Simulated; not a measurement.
Computed results, one entry a study.

### Phonon-limited resistivity of Pt-Pd-Pt stack of (100) layers

The cell holds 3 atoms: 2 Pt and 1 Pd. Cell: a = 2.672 Å, b = 2.672 Å, c = 31.580 Å, α = 90.0°, β = 90.0°, γ = 90.0°. Vacuum lies along c.

```xyz
3
Lattice="2.6717 0.0000 0.0000 0.0000 2.6717 0.0000 0.0000 0.0000 31.5800" Properties=species:S:1:pos:R:3
Pt    0.0000    0.0000    5.3819
Pd    1.3359    1.3359    7.4450
Pt    0.0000    0.0000    9.5081
```

```yaml
method: DFT PBE, scalar-relativistic, plane waves, PAW; PAW set soft_1
program: unnamed code
settings_of_one_run: cutoff 420 eV, 12×12×1 k-mesh, Methfessel-Paxton occupations, smearing width 0.2 eV, 16×16×1 scattering mesh, 4×4×1 q-mesh, PAW set soft 1
cost: 8 runs, 34 min in all on 4 threads of Arm Neoverse V1, shared host (the runs of this entry)
notes: Values taken over the cell’s volume include its vacuum. The program’s warnings: eigensolver not converged and symmetry narrowed by fft grid. The resistivity is not converged: the component that moves most changes by 25 % between the two finest meshes at 300 K. No spin–orbit coupling, which matters for Pt. The structure is a hand-built model. The imaginary mode of the coarsest meshes is gone at the same wavevector on the finer ones. In the run quoted no mode is imaginary at the wavevectors of the 4×4×1 mesh; another run of the session found or stopped at an imaginary mode. Only scattering by harmonic phonons counts; impurities, grain boundaries and thermal expansion are left out. The structure was built by hand as an ordered model, and its stability against other phases was not tested.
run: PBE, q 4×4×1, k 12×12×1, scattering 16×16×1
coupling_constant_lambda: 0.691
log_mean_phonon_energy_omega_log: 8.19 meV
states_at_the_fermi_level: 3.50 states/eV/spin/cell
sheet_resistance_at_300_k: 168 Ω per square
change_between_its_two_finest_scattering_meshes: λ 38 %, resistivity at 300 K 25 %
time_of_that_run: 15 min
```

On the last rung that gave a resistivity at the base settings (q 4×4×1, k 12×12×1, scattering 16×16×1), Pt-Pd-Pt stack of (100) layers has λ = 0.69 and a phonon-limited sheet resistance of 168 Ω per square at 300 K.

[Logs are printed without paths, hosts, clocks, repeated set-up lines and the standing remarks that a program may print on its own settings, such as how far it seeks lower states.]

[Hosts, paths, dates, database ids (printed as entryN), source tags and the programs' standing remarks are cut or masked in the printed files.]
